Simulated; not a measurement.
Entries from a set of simulations; values are calculated unless marked as measured.

```
! title: Structural relaxation of wurtzite SiC, size series (36 atoms)
! method: Kohn-Sham DFT, PBE, PAW (set soft_2), plane waves
! program: unnamed code
! settings of one run: cutoff 420 eV, 1×1×2 k-mesh, fixed occupations, threads 4, repeats 1×1×1
! cost: 5 runs, 13 s in all on 4 threads of Arm Neoverse V2, shared host (the runs of this entry)
! notes: The program’s warnings: structure snapped to symmetry.
! energy change in the relaxation: -4.118 meV/atom
! r.m.s. displacement: 0.009 Å
! largest displacement: 0.009 Å
! free energy per atom: -443.4531 eV/atom
! density: 3.159 g/cm³
! pressure: 0.000614 GPa
! r.m.s. force component: 1.00e-5 eV/Å
! spacing of highest filled and lowest empty level: 2.33 eV
! wall time of the 4 DFT runs: 13 s
CELL_PARAMETERS angstrom
9.31108 0.00000 0.00000
-4.65554 8.06363 0.00000
0.00000 0.00000 5.05255
ATOMIC_POSITIONS crystal
Si 0.00000 0.00000 0.00170
C 0.11111 0.22222 0.12330
Si 0.11111 0.22222 0.50170
C 0.00000 0.00000 0.62330
Si 0.00000 0.33333 0.00170
C 0.11111 0.55556 0.12330
Si 0.11111 0.55556 0.50170
C 0.00000 0.33333 0.62330
Si 0.00000 0.66667 0.00170
C 0.11111 0.88889 0.12330
Si 0.11111 0.88889 0.50170
C 0.00000 0.66667 0.62330
Si 0.33333 0.00000 0.00170
C 0.44444 0.22222 0.12330
Si 0.44444 0.22222 0.50170
C 0.33333 0.00000 0.62330
Si 0.33333 0.33333 0.00170
C 0.44444 0.55556 0.12330
Si 0.44444 0.55556 0.50170
C 0.33333 0.33333 0.62330
Si 0.33333 0.66667 0.00170
C 0.44444 0.88889 0.12330
Si 0.44444 0.88889 0.50170
C 0.33333 0.66667 0.62330
Si 0.66667 0.00000 0.00170
C 0.77778 0.22222 0.12330
Si 0.77778 0.22222 0.50170
C 0.66667 0.00000 0.62330
Si 0.66667 0.33333 0.00170
C 0.77778 0.55556 0.12330
Si 0.77778 0.55556 0.50170
C 0.66667 0.33333 0.62330
Si 0.66667 0.66667 0.00170
C 0.77778 0.88889 0.12330
Si 0.77778 0.88889 0.50170
C 0.66667 0.66667 0.62330
```

[Logs are printed without paths, hosts, clocks, repeated set-up lines and the standing remarks that a program may print on its own settings, such as how far it seeks lower states.]

[Hosts, paths, dates, database ids (printed as entryN), source tags and the programs' standing remarks are cut or masked in the printed files.]
